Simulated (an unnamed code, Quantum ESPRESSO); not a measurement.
# Band offsets of the AlP/BeTe(110) superlattice, 5 + 5 layers, a = 5.473 Å, part 4 of 7

Aim: valence and conduction offsets of the AlP/BeTe(110) superlattice, 5 + 5 layers, a = 5.473 Å from the line-up of mean potentials.

Quantum ESPRESSO 7.5; plane-wave DFT, LDA, GBRV ultrasoft pseudopotentials; cross-check by the unnamed code with PAW datasets.

So far. Step 3 (Self-consistent run of bulk AlP): The run needed 7 iterations to bring the estimated error under 1e-07 Ry.

## (8) Band structure of bulk BeTe

b.bands.in

```
&control
  prefix = 'b.bands'
  outdir = './out'
  pseudo_dir = './pseudo'
  calculation = 'bands'
/
&system
  ibrav = 0
  nat = 4
  ntyp = 2
  ecutwfc = 40
  ecutrho = 200
  occupations = 'smearing'
  smearing = 'fd'
  degauss = 0.002
  nbnd = 18
/
&electrons
  conv_thr = 1e-07
  mixing_beta = 0.5
  electron_maxstep = 120
/
ATOMIC_SPECIES
  Be  9.0122  be_lda_v1.4.uspp.F.UPF
  Te  127.6000  te_lda_v1.uspp.F.UPF
CELL_PARAMETERS angstrom
  5.47300000000000 0.00000000000000 0.00000000000000
  0.00000000000000 3.86999541343397 0.00000000000000
  0.00000000000000 0.00000000000000 3.86999541343397
ATOMIC_POSITIONS crystal
  Be  0.000000000000 0.000000000000 0.000000000000
  Te  0.250000000000 0.500000000000 0.000000000000
  Be  0.500000000000 0.500000000000 0.500000000000
  Te  0.750000000000 0.000000000000 0.500000000000
K_POINTS crystal_b
6
  0.0000000000 0.0000000000 0.0000000000 20
  1.0000000000 0.0000000000 0.0000000000 1
  0.0000000000 0.0000000000 0.0000000000 20
  0.5000000000 0.0000000000 0.5000000000 1
  0.0000000000 0.0000000000 0.0000000000 20
  0.0000000000 0.5000000000 0.5000000000 1
```

Run with:

```console
> cp -r out/b.save out/b.bands.save
> cp out/b.xml out/b.bands.xml
> OMP_NUM_THREADS=1 mpirun -n 4 pw.x -nk 4 -in b.bands.in > b.bands.out
```

What it wrote:

```text
[banner, memory and clock lines left out]
Program PWSCF v.7.5 starts

          URL

     Atomic positions and unit cell read from directory:
     ./out/b.bands.save/

     Found identity + ( -0.5000 -0.5000 -0.5000) symmetry
     This is a supercell, fractional translations are disabled
     Message from routine setup:
     using ibrav=0 with symmetry is DISCOURAGED, use correct ibrav instead

     G-vector sticks info

     bravais-lattice index     =            0
     lattice parameter (alat)  =      10.3425  a.u.
     unit-cell volume          =     553.1500 (a.u.)^3
     number of atoms/cell      =            4
     number of atomic types    =            2
     number of electrons       =        20.00
     number of Kohn-Sham states=           18
     kinetic-energy cutoff     =      40.0000  Ry
     charge density cutoff     =     200.0000  Ry
     Exchange-correlation= SLA  PZ   NOGX NOGC
                           (   1   1   0   0   0   0   0)

     celldm(1)=  10.342471  celldm(2)=   0.000000  celldm(3)=   0.000000
     celldm(4)=   0.000000  celldm(5)=   0.000000  celldm(6)=   0.000000

     crystal axes: (cart. coord. in units of alat)
               a(1) = (   1.000000   0.000000   0.000000 )
               a(2) = (   0.000000   0.707107   0.000000 )
               a(3) = (   0.000000   0.000000   0.707107 )

     reciprocal axes: (cart. coord. in units 2 pi/alat)
               b(1) = (  1.000000  0.000000  0.000000 )
               b(2) = (  0.000000  1.414214  0.000000 )
               b(3) = (  0.000000  0.000000  1.414214 )

     PseudoPot. # 1 for Be read from file:
     ./pseudo/be_lda_v1.4.uspp.F.UPF
     Pseudo is Ultrasoft, Zval =  4.0
     Generated by new atomic code, or converted to UPF format
     Using radial grid of  769 points,  6 beta functions with:
                l(1) =   0
                l(2) =   0
                l(3) =   0
                l(4) =   1
                l(5) =   1
                l(6) =   2
     Q(r) pseudized with 10 coefficients,  rinner =    1.000   1.000   1.000
                                                       1.000   1.000

     PseudoPot. # 2 for Te read from file:
     ./pseudo/te_lda_v1.uspp.F.UPF
     Pseudo is Ultrasoft + core correction, Zval =  6.0
     Generated by new atomic code, or converted to UPF format
     Using radial grid of  891 points,  5 beta functions with:
                l(1) =   0
                l(2) =   0
                l(3) =   1
                l(4) =   1
                l(5) =   2
     Q(r) pseudized with  6 coefficients,  rinner =    1.800   1.800   1.800
                                                       1.800   1.800

     atomic species   valence    mass     pseudopotential
     Be                4.00     9.01220     Be( 1.00)
     Te                6.00   127.60000     Te( 1.00)

      8 Sym. Ops. (no inversion) found

   Cartesian axes

     site n.     atom                  positions (alat units)
         1        Be     tau(   1) = (   0.0000000   0.0000000   0.0000000  )
         2        Te     tau(   2) = (   0.2500000   0.3535534   0.0000000  )
         3        Be     tau(   3) = (   0.5000000   0.3535534   0.3535534  )
         4        Te     tau(   4) = (   0.7500000   0.0000000   0.3535534  )

     number of k points=    63  Fermi-Dirac smearing, width (Ry)=  0.0020
                       cart. coord. in units 2pi/alat
        k(    1) = (   0.0000000   0.0000000   0.0000000), wk =   0.0317460
        k(    2) = (   0.0500000   0.0000000   0.0000000), wk =   0.0317460
        k(    3) = (   0.1000000   0.0000000   0.0000000), wk =   0.0317460
        k(    4) = (   0.1500000   0.0000000   0.0000000), wk =   0.0317460
        k(    5) = (   0.2000000   0.0000000   0.0000000), wk =   0.0317460
        k(    6) = (   0.2500000   0.0000000   0.0000000), wk =   0.0317460
        k(    7) = (   0.3000000   0.0000000   0.0000000), wk =   0.0317460
        k(    8) = (   0.3500000   0.0000000   0.0000000), wk =   0.0317460
        k(    9) = (   0.4000000   0.0000000   0.0000000), wk =   0.0317460
        k(   10) = (   0.4500000   0.0000000   0.0000000), wk =   0.0317460
        k(   11) = (   0.5000000   0.0000000   0.0000000), wk =   0.0317460
        k(   12) = (   0.5500000   0.0000000   0.0000000), wk =   0.0317460
        k(   13) = (   0.6000000   0.0000000   0.0000000), wk =   0.0317460
        k(   14) = (   0.6500000   0.0000000   0.0000000), wk =   0.0317460
        k(   15) = (   0.7000000   0.0000000   0.0000000), wk =   0.0317460
        k(   16) = (   0.7500000   0.0000000   0.0000000), wk =   0.0317460
        k(   17) = (   0.8000000   0.0000000   0.0000000), wk =   0.0317460
        k(   18) = (   0.8500000   0.0000000   0.0000000), wk =   0.0317460
        k(   19) = (   0.9000000   0.0000000   0.0000000), wk =   0.0317460
        k(   20) = (   0.9500000   0.0000000   0.0000000), wk =   0.0317460
        k(   21) = (   1.0000000   0.0000000   0.0000000), wk =   0.0317460
        k(   22) = (   0.0000000   0.0000000   0.0000000), wk =   0.0317460
        k(   23) = (   0.0250000   0.0000000   0.0353553), wk =   0.0317460
        k(   24) = (   0.0500000   0.0000000   0.0707107), wk =   0.0317460
        k(   25) = (   0.0750000   0.0000000   0.1060660), wk =   0.0317460
        k(   26) = (   0.1000000   0.0000000   0.1414214), wk =   0.0317460
        k(   27) = (   0.1250000   0.0000000   0.1767767), wk =   0.0317460
        k(   28) = (   0.1500000   0.0000000   0.2121320), wk =   0.0317460
        k(   29) = (   0.1750000   0.0000000   0.2474874), wk =   0.0317460
        k(   30) = (   0.2000000   0.0000000   0.2828427), wk =   0.0317460
        k(   31) = (   0.2250000   0.0000000   0.3181981), wk =   0.0317460
        k(   32) = (   0.2500000   0.0000000   0.3535534), wk =   0.0317460
        k(   33) = (   0.2750000   0.0000000   0.3889087), wk =   0.0317460
        k(   34) = (   0.3000000   0.0000000   0.4242641), wk =   0.0317460
        k(   35) = (   0.3250000   0.0000000   0.4596194), wk =   0.0317460
        k(   36) = (   0.3500000   0.0000000   0.4949747), wk =   0.0317460
        k(   37) = (   0.3750000   0.0000000   0.5303301), wk =   0.0317460
        k(   38) = (   0.4000000   0.0000000   0.5656854), wk =   0.0317460
        k(   39) = (   0.4250000   0.0000000   0.6010408), wk =   0.0317460
        k(   40) = (   0.4500000   0.0000000   0.6363961), wk =   0.0317460
        k(   41) = (   0.4750000   0.0000000   0.6717514), wk =   0.0317460
        k(   42) = (   0.5000000   0.0000000   0.7071068), wk =   0.0317460
        k(   43) = (   0.0000000   0.0000000   0.0000000), wk =   0.0317460
        k(   44) = (   0.0000000   0.0353553   0.0353553), wk =   0.0317460
[...]
5.7216   5.7216   8.5322   9.7737  10.3168  10.3919  10.3919  12.6738
    14.5657  14.6027

          k = 0.2000 0.0000 0.2828 (  2373 PWs)   bands (ev):

   -92.2901 -92.2897  -6.3245  -4.8666   1.0543   2.6235   3.4251   3.6978
     5.6211   5.6211   8.6687   9.7416  10.5129  10.5130  10.7919  13.0708
    14.0884  14.1635

          k = 0.2250 0.0000 0.3182 (  2371 PWs)   bands (ev):

   -92.2901 -92.2897  -6.2222  -4.9118   1.0042   2.7129   2.9906   3.8102
     5.5227   5.5227   8.8137   9.7074  10.6152  10.6153  11.2990  13.4344
    13.6042  13.7239

          k = 0.2500 0.0000 0.3536 (  2363 PWs)   bands (ev):

   -92.2901 -92.2896  -6.1118  -4.9559   0.9145   2.5702   2.8691   3.9315
     5.4284   5.4284   8.9674   9.6728  10.6937  10.6938  11.8286  13.1229
    13.2920  13.7490

          k = 0.2750 0.0000 0.3889 (  2356 PWs)   bands (ev):

   -92.2900 -92.2896  -5.9950  -4.9979   0.8019   2.1680   3.0747   4.0597
     5.3399   5.3399   9.1286   9.6390  10.7468  10.7468  12.3491  12.6741
    12.8743  13.9976

          k = 0.3000 0.0000 0.4243 (  2359 PWs)   bands (ev):

   -92.2901 -92.2896  -5.8739  -5.0370   0.6809   1.7882   3.3136   4.1924
     5.2584   5.2584   9.2946   9.6070  10.7758  10.7758  12.1601  12.4766
    12.9537  14.1675

          k = 0.3250 0.0000 0.4596 (  2354 PWs)   bands (ev):

   -92.2900 -92.2896  -5.7513  -5.0726   0.5613   1.4348   3.5732   4.3268
     5.1849   5.1849   9.4604   9.5774  10.7848  10.7848  11.7276  12.1044
    13.4842  14.2614

          k = 0.3500 0.0000 0.4950 (  2355 PWs)   bands (ev):

   -92.2900 -92.2896  -5.6304  -5.1042   0.4497   1.1123   3.8423   4.4592
     5.1201   5.1201   9.5509   9.6160  10.7791  10.7791  11.3254  11.7632
    13.9647  14.2978

          k = 0.3750 0.0000 0.5303 (  2350 PWs)   bands (ev):

   -92.2900 -92.2896  -5.5153  -5.1314   0.3503   0.8253   4.1102   4.5852
     5.0645   5.0645   9.5278   9.7413  10.7642  10.7643  10.9808  11.4587
    14.2992  14.3146

          k = 0.4000 0.0000 0.5657 (  2360 PWs)   bands (ev):

   -92.2901 -92.2896  -5.4105  -5.1539   0.2660   0.5792   4.3649   4.6998
     5.0185   5.0185   9.5086   9.7965  10.7373  10.7453  10.7453  11.1970
    14.2838  14.4577

          k = 0.4250 0.0000 0.6010 (  2362 PWs)   bands (ev):

   -92.2901 -92.2897  -5.3212  -5.1715   0.1988   0.3796   4.5920   4.7974
     4.9825   4.9825   9.4934   9.7425  10.6379  10.7264  10.7264  10.9842
    14.2631  14.4300

          k = 0.4500 0.0000 0.6364 (  2358 PWs)   bands (ev):

   -92.2901 -92.2896  -5.2526  -5.1842   0.1499   0.2319   4.7744   4.8723
     4.9566   4.9566   9.4824   9.6202  10.6456  10.7107  10.7107  10.8267
    14.2445  14.3382

          k = 0.4750 0.0000 0.6718 (  2354 PWs)   bands (ev):

   -92.2901 -92.2896  -5.2093  -5.1919   0.1203   0.1410   4.8940   4.9197
     4.9410   4.9411   9.4758   9.5139  10.6807  10.7004  10.7004  10.7297
    14.2318  14.2580

          k = 0.5000 0.0000 0.7071 (  2340 PWs)   bands (ev):

   -92.2900 -92.2895  -5.1944  -5.1944   0.1103   0.1104   4.9358   4.9358
     4.9358   4.9359   9.4735   9.4736  10.6968  10.6969  10.6969  10.6969
    14.2274  14.2275

          k = 0.0000 0.0000 0.0000 (  2405 PWs)   bands (ev):

   -92.2905 -92.2896  -6.7350  -4.6294   0.6634   3.2462   3.2462   6.1907
     6.1907   6.1907   7.8106   8.6634   9.7246   9.7247   9.7247  10.5740
    15.1652  16.5450

          k = 0.0000 0.0354 0.0354 (  2403 PWs)   bands (ev):

   -92.2904 -92.2896  -6.7260  -4.6283   0.6726   3.2193   3.2244   6.1319
     6.1496   6.1496   7.8648   8.7112   9.6983   9.7796   9.7797  10.6445
    15.1868  16.4857

          k = 0.0000 0.0707 0.0707 (  2387 PWs)   bands (ev):

   -92.2902 -92.2897  -6.6993  -4.6249   0.7000   3.1417   3.1631   5.9654
     6.0339   6.0339   8.0234   8.8513   9.6300   9.9370   9.9371  10.8338
    15.2316  16.1100

          k = 0.0000 0.1061 0.1061 (  2377 PWs)   bands (ev):

   -92.2902 -92.2897  -6.6551  -4.6197   0.7452   3.0219   3.0725   5.7143
     5.8615   5.8615   8.2759   9.0751   9.5353  10.1785  10.1786  11.0954
    15.1624  15.7715

          k = 0.0000 0.1414 0.1414 (  2381 PWs)   bands (ev):

   -92.2902 -92.2897  -6.5935  -4.6130   0.8074   2.8711   2.9656   5.4037
     5.6524   5.6524   8.6091   9.3712   9.4226  10.4836  10.4837  11.3758
    14.8178  15.5384

          k = 0.0000 0.1768 0.1768 (  2371 PWs)   bands (ev):

   -92.2901 -92.2897  -6.5151  -4.6056   0.8853   2.7010   2.8552   5.0547
     5.4230   5.4231   9.0100   9.2968   9.7272  10.8352  10.8352  11.6044
    14.4731  14.9751

          k = 0.0000 0.2121 0.2121 (  2369 PWs)   bands (ev):

   -92.2901 -92.2897  -6.4205  -4.5981   0.9765   2.5231   2.7517   4.6824
     5.1856   5.1856   9.1622   9.4670  10.1309  11.2203  11.2203  11.6891
    14.3110  14.3537

          k = 0.0000 0.2475 0.2475 (  2369 PWs)   bands (ev):

   -92.2901 -92.2897  -6.3104  -4.5914   1.0766   2.3489   2.6636   4.2974
     4.9484   4.9485   9.0228   9.9698  10.5693  11.5729  11.6294  11.6295
    13.7078  14.0666

          k = 0.0000 0.2828 0.2828 (  2367 PWs)   bands (ev):

   -92.2901 -92.2896  -6.1860  -4.5860   1.1770   2.1922   2.5966   3.9070
     4.7176   4.7176   8.8820  10.5076  11.0233  11.2999  12.0558  12.0559
    13.0615  13.5314

          k = 0.0000 0.3182 0.3182 (  2366 PWs)   bands (ev):

   -92.2901 -92.2896  -6.0486  -4.5825   1.2595   2.0744   2.5549   3.5169
     4.4971   4.4972   8.7429  10.9526  11.0587  11.4461  12.4432  12.4942
    12.4943  13.0579

          k = 0.0000 0.3536 0.3536 (  2374 PWs)   bands (ev):

   -92.2901 -92.2897  -5.8998  -4.5813   1.2937   2.0283   2.5407   3.1315
     4.2900   4.2901   8.6077  10.5869  11.4395  11.6631  12.0397  12.8236
    12.9407  12.9407

          k = 0.0000 0.3889 0.3889 (  2358 PWs)   bands (ev):

   -92.2900 -92.2896  -5.7418  -4.5825   1.2595   2.0745   2.5549   2.7550
     4.0985   4.0985   8.4785  10.2319  11.0587  11.4461  12.4432  13.0579
    13.3918  13.3918

          k = 0.0000 0.4243 0.4243 (  2366 PWs)   bands (ev):

   -92.2901 -92.2896  -5.5772  -4.5860   1.1769   2.1922   2.3915   2.5966
     3.9241   3.9241   8.3566   9.9029  10.5076  11.0234  13.0615  13.5314
    13.8444  13.8444

          k = 0.0000 0.4596 0.4596 (  2360 PWs)   bands (ev):

   -92.2901 -92.2896  -5.4097  -4.5914   1.0766   2.0456   2.3489   2.6635
     3.7681   3.7681   8.2432   9.6081   9.9698  10.5693  13.7078  14.0666
    14.2950  14.2950

          k = 0.0000 0.4950 0.4950 (  2368 PWs)   bands (ev):

   -92.2901 -92.2897  -5.2434  -4.5981   0.9765   1.7225   2.5231   2.7517
     3.6314   3.6314   8.1395   9.3519   9.4670  10.1310  14.3537  14.6107
    14.7393  14.7394

          k = 0.0000 0.5303 0.5303 (  2366 PWs)   bands (ev):

   -92.2901 -92.2897  -5.0837  -4.6056   0.8853   1.4286   2.7010   2.8552
     3.5146   3.5147   8.0467   9.0100   9.1366   9.7272  14.9751  15.1349
    15.1711  15.1711

          k = 0.0000 0.5657 0.5657 (  2368 PWs)   bands (ev):

   -92.2901 -92.2897  -4.9371  -4.6130   0.8074   1.1710   2.8711   2.9656
     3.4185   3.4185   7.9664   8.6091   8.9628   9.3712  15.5384  15.5805
    15.5805  15.6114

          k = 0.0000 0.6010 0.6010 (  2364 PWs)   bands (ev):

   -92.2901 -92.2896  -4.8109  -4.6196   0.7452   0.9578   3.0219   3.0724
     3.3433   3.3433   7.9006   8.2759   8.8300   9.0751  15.9515  15.9516
    15.9985  16.0106

          k = 0.0000 0.6364 0.6364 (  2346 PWs)   bands (ev):

   -92.2900 -92.2895  -4.7131  -4.6249   0.7000   0.7974   3.1417   3.1630
     3.2894   3.2895   7.8514   8.0234   8.7368   8.8513  16.2595  16.2595
    16.3067  16.3169

          k = 0.0000 0.6718 0.6718 (  2330 PWs)   bands (ev):

   -92.2899 -92.2895  -4.6508  -4.6282   0.6726   0.6974   3.2193   3.2244
     3.2570   3.2570   7.8210   7.8648   8.6817   8.7112  16.4694  16.4694
    16.4856  16.4912

          k = 0.0000 0.7071 0.7071 (  2324 PWs)   bands (ev):

   -92.2899 -92.2894  -4.6294  -4.6294   0.6634   0.6634   3.2461   3.2462
     3.2462   3.2462   7.8106   7.8106   8.6635   8.6635  16.5449  16.5450
    16.5450  16.5450

     XML data file, pseudopotentials, collected wavefunctions

```

This step gave:

| Quantity | Value |
| --- | --- |
| valence top, on the run's zero | 6.191 eV |
| conduction bottom, on the run's zero | 7.811 eV |
| gap by band count | 1.620 eV |

Band numbers count within the set of bands kept for display; the cell holds two formula units, so the X point along 001 folds onto the zone centre. The electronic bands at the labelled points (eV, zero at the Fermi level, which the smearing puts inside the gap; v1 is the highest filled band, c1 the lowest empty one):

```
  point     v4     v3     v2     v1    c1    c2    c3    c4
      L  -1.81  -1.81  -1.81  -1.81  2.73  2.73  3.95  3.95
halfway  -3.87  -2.81  -1.31  -1.31  2.22  2.93  3.95  3.95
      Γ  -3.50  -0.55  -0.55  -0.55  1.07  1.92  2.98  2.98
halfway  -4.20  -3.61  -2.45  -2.45  1.86  3.84  4.70  4.92
      X  -3.50  -3.50  -3.50  -3.50  1.07  1.07  1.92  1.92
```

## (9) Electrostatic potential of bulk BeTe

b.pot.in

```
&inputpp
  prefix = 'b'
  outdir = './out'
  filplot = 'b.pot.dat'
  plot_num = 11
/
```

Run with:

```console
> OMP_NUM_THREADS=1 mpirun -n 4 pp.x -in b.pot.in > b.pot.out
```

## (10) Planar and running averages of bulk BeTe

b.avg.in

```
1
b.pot.dat
1.0
40
3
7.3132314349
```

Run with:

```console
> OMP_NUM_THREADS=1 average.x < b.avg.in > b.avg.out
```

This step gave:

```
average.x's running mean over the crystal, on the run's own zero                  : 11.48 eV
mean potential by an exact Fourier window over the crystal, on the run's own zero : 11.48 eV
```

(Continued in part 5 of 7.)

[Logs are printed without paths, hosts, clocks, repeated set-up lines and the standing remarks that a program may print on its own settings, such as how far it seeks lower states.]

[Hosts, paths, dates, database ids (printed as entryN), source tags and the programs' standing remarks are cut or masked in the printed files.]

[Maps of the electrostatic potential energy from the unnamed code leave out the sawtooth potential of an applied field or a dipole correction, so their vacuum need not be flat; planar profiles and work functions include it.]
